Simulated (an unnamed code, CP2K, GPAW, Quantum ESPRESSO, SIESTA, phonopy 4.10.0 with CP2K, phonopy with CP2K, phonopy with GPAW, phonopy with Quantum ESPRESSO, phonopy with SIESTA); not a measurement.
# VSi3 (Pm-3m): zone-centre modes from displaced atoms, part 3 of 3

Aim: the zone-centre modes of VSi3 (Pm-3m) from the forces on displaced atoms, in more than one program.

Quantum ESPRESSO 7.5; DFT PBE, scalar-relativistic, plane waves, JTH PAW pseudopotentials (first level; the others are named where they enter).

So far, highest optical zone-centre mode (no LO-TO term) (cm⁻¹): 277 in steps 5, 8 and 11.

The structure was built from a prototype and need not be the compound's stable phase.

### Step 14. Force constants by phonopy, CP2K PBE DZVP-MOLOPT-SR-GTH

Level of this step: DFT PBE, Gaussian and plane waves, DZVP-MOLOPT-SR-GTH basis, GTH pseudopotentials (phonopy 4.10.0 with CP2K).

phonons.py reads:

```python
import numpy as np
import phonopy

ph = phonopy.load('phonopy_disp.yaml', produce_fc=False, is_nac=False)
f = np.load('forces.npy')
ph.forces = f - f.mean(axis=1, keepdims=True)
ph.produce_force_constants()
ph.symmetrize_force_constants()
ph.run_qpoints([[0, 0, 0]])
print('THz', np.round(ph.qpoints.frequencies[0], 3))
ph.set_irreps([0, 0, 0], degeneracy_tolerance=0.05)
ph.show_irreps()
```

Launch:

```sh
> python phonons.py
```

The program printed:

```text
THz [-2.    -2.    -2.    -0.     0.     0.     6.128  6.128  6.128  8.253
  8.253  8.253]

-------------------------------
  Irreducible representations
-------------------------------
q-point: [0. 0. 0.]
Point group: m-3m
Point group at q-point: m-3m

Original rotation matrices:

     1         2         3         4         5         6
 --------  --------  --------  --------  --------  --------
  1  0  0  -1  0  0   0 -1  0   0  1  0  -1  0  0   1  0  0
  0  1  0   0 -1  0   1  0  0  -1  0  0   0 -1  0   0  1  0
  0  0  1   0  0 -1   0  0  1   0  0 -1   0  0  1   0  0 -1

     7         8         9        10        11        12
 --------  --------  --------  --------  --------  --------
[...]
13        14        15        16        17        18
 --------  --------  --------  --------  --------  --------
[...]
37        38        39        40        41        42
[...]
43        44        45        46        47        48
[...]
Transformation matrix:

 1.000  0.000  0.000
 0.000  1.000  0.000
 0.000  0.000  1.000
[...]
C4^2       sgh       C2        sgd       C3        S6
[...]
C2        sgd       C3        S6        C4        S4
[...]
C3        S6        C2        sgd       C3        S6
[...]
C4        S4        C3        S6        C4        S4
[...]
C3        S6        C2        sgd       C3        S6
 --------  --------  --------  --------  --------  --------
[...]
C2        sgd       C3        S6        C4        S4
 --------  --------  --------  --------  --------  --------
[...]
0  0 -1   0  0  1   0  0 -1   0  0  1   0  0 -1   0  0  1
  0 -1  0   0  1  0  -1  0  0   1  0  0   0  1  0   0 -1  0

Character table:

  1 (  -2.000): T1u
    ( 3,   0.0) ( 3, 180.0) ( 1,   0.0) ( 1, 180.0) ( 1, 180.0) ( 1,   0.0)
    ( 1,   0.0) ( 1, 180.0) ( 1, 180.0) ( 1,   0.0) ( 1, 180.0) ( 1,   0.0)
    ( 1, 180.0) ( 1,   0.0) ( 1, 180.0) ( 1,   0.0) ( 0,   0.0) ( 0,   0.0)
[...]
4 (  -0.000): T1u
[...]
7 (   6.128): T2u
[...]
10 (   8.253): T1u
[...]
( 0,   0.0) ( 0,   0.0) ( 1, 180.0) ( 1,   0.0) ( 0,   0.0) ( 0,   0.0)
    ( 1, 180.0) ( 1,   0.0) ( 0,   0.0) ( 0,   0.0) ( 1,   0.0) ( 1, 180.0)
```

Numbers from this step:

| Item | Value |
| --- | --- |
| highest optical zone-centre mode (no LO-TO term) | 275.3 cm⁻¹ |
| lowest optical zone-centre mode | -66.71 cm⁻¹ |

No LO-TO term; unit eigenvectors of the mass-weighted matrix. Modes at Γ, with each element's share of the kinetic energy (negative means imaginary):

```tsv
mode	frequency (cm⁻¹)	symmetry	V %	Si %
1	-66.7	T1u	49	51
2	-66.7	T1u	49	51
3	-66.7	T1u	49	51
4	0.0	T1u	38	62
5	0.0	T1u	38	62
6	0.0	T1u	38	62
7	204.4	T2u	0	100
8	204.4	T2u	0	100
9	204.4	T2u	0	100
10	275.3	T1u	13	87
11	275.3	T1u	13	87
12	275.3	T1u	13	87
```

The highest optical mode goes from 276.6 cm⁻¹ in the first level to 275.3 cm⁻¹ in the same cell.

### Step 15. Side by side: Quantum ESPRESSO PBE JTH PAW 40 (own cell) and CP2K PBE DZVP-MOLOPT-SR-GTH 800

Numbers from this step:

```yaml
root_mean_square_difference: 18.08 cm⁻¹
largest_difference: 30 cm⁻¹
```

Optical modes, paired by symmetry label. Frequencies side by side, by row:

```tsv
q (reciprocal lattice)	mode	Quantum ESPRESSO PBE JTH PAW 40 (own cell) (cm⁻¹)	CP2K PBE DZVP-MOLOPT-SR-GTH 800 (cm⁻¹)
0 0 0	1	-36.71	-66.71
0 0 0	2	-36.71	-66.71
0 0 0	3	-36.71	-66.71
0 0 0	7	213.3	204.4
0 0 0	8	213.3	204.4
0 0 0	9	213.3	204.4
0 0 0	10	276.6	275.3
0 0 0	11	276.6	275.3
0 0 0	12	276.6	275.3
```

The largest difference on the solved modes is 30.0 cm⁻¹, 11 % of the first level's highest frequency, on a mode that goes from 37i to 67i cm⁻¹.

### Step 16. All levels side by side

Results are set side by side.

Optical modes at the zone centre, no LO-TO term. Levels:

```tsv
level	volume (Å³/atom)	highest (cm⁻¹)	median (cm⁻¹)	lowest optical (cm⁻¹)	imaginary modes
Quantum ESPRESSO PBE JTH PAW 40 (own cell)	13.33	276.6	213.3	-36.7	3
GPAW PBE 600 (own cell)	13.38	276.6	210.2	-39.5	3
SIESTA PBE DZP	13.33	276.5	203.9	-59.1	3
CP2K PBE DZVP-MOLOPT-SR-GTH 800	13.33	275.3	204.4	-66.7	3
```

The highest mode spans 275.3 to 276.6 cm⁻¹ over the rows.

### Step 17. What came out

| Item | Value |
| --- | --- |
| space group after relaxation | Pm-3m |
| highest and lowest optical mode, Quantum ESPRESSO PBE JTH PAW 40 (own cell) | 277 and -37 cm⁻¹ |
| highest and lowest optical mode, GPAW PBE 600 (own cell) | 277 and -40 cm⁻¹ |
| highest and lowest optical mode, SIESTA PBE DZP | 276 and -59 cm⁻¹ |
| highest and lowest optical mode, CP2K PBE DZVP-MOLOPT-SR-GTH 800 | 275 and -67 cm⁻¹ |
| highest optical zone-centre mode (no LO-TO term) (first level) | 276.6 cm⁻¹ |

**Reading.** With Quantum ESPRESSO PBE the optical modes of VSi3 at the zone centre run from 37i to 277 cm⁻¹, so the structure is a saddle point at this level. In the first level's cell, SIESTA PBE DZP misses Quantum ESPRESSO PBE JTH PAW 40 by 5.1 %, and CP2K PBE DZVP-MOLOPT-SR-GTH 800, the farthest, misses it by 6.5 % of its highest frequency (root mean square). Each in its own relaxed cell, GPAW PBE 600 misses Quantum ESPRESSO PBE JTH PAW 40 by 0.87 % of its highest frequency (root mean square). Of the further levels SIESTA PBE DZP and CP2K PBE DZVP-MOLOPT-SR-GTH 800 stand closest, 1.6 % apart by the same measure, nearer to each other than either is to the first. Imaginary modes count as negative numbers here; near zero a small change of the force constants moves a frequency far, so these shares overstate differences in soft modes and another measure could rank the levels otherwise. Every level has imaginary modes at the zone centre, so this structure is a saddle point. These are harmonic frequencies at zero temperature: anharmonic shifts and linewidths and thermal expansion are left out. In a metal the frequencies hang on the k mesh and the smearing, most of all near Kohn anomalies. The runs are without spin polarisation, although the cell has an odd electron count or an open d or f shell, so a magnetic state was not tested. The structure is a hypothetical one, built on a prototype. The electrons are smeared by 0.0999611 and 0.1 eV in the forces, which acts like an electron temperature; in a metal or semimetal, modes can move by several per cent with it and with the k mesh.

Wall times in the study that this comes from, which may hold more runs than are used here (PBE, VSi3, 4 atoms), on shared hosts:

| program | run | k-mesh | cutoff | basis | supercell | hardware | wall time |
| --- | --- | --- | --- | --- | --- | --- | --- |
| unnamed code | SCF | 6×6×6 | 420 eV | – | – | 4 threads of Arm Neoverse V2 | 0.42 s |

[Host names and launcher messages were left out of these logs when they were recorded.]

[Logs are printed without paths, hosts, clocks, repeated set-up lines and the standing remarks that a program may print on its own settings, such as how far it seeks lower states.]

[Hosts, paths, dates, database ids (printed as entryN), source tags and the programs' standing remarks are cut or masked in the printed files.]
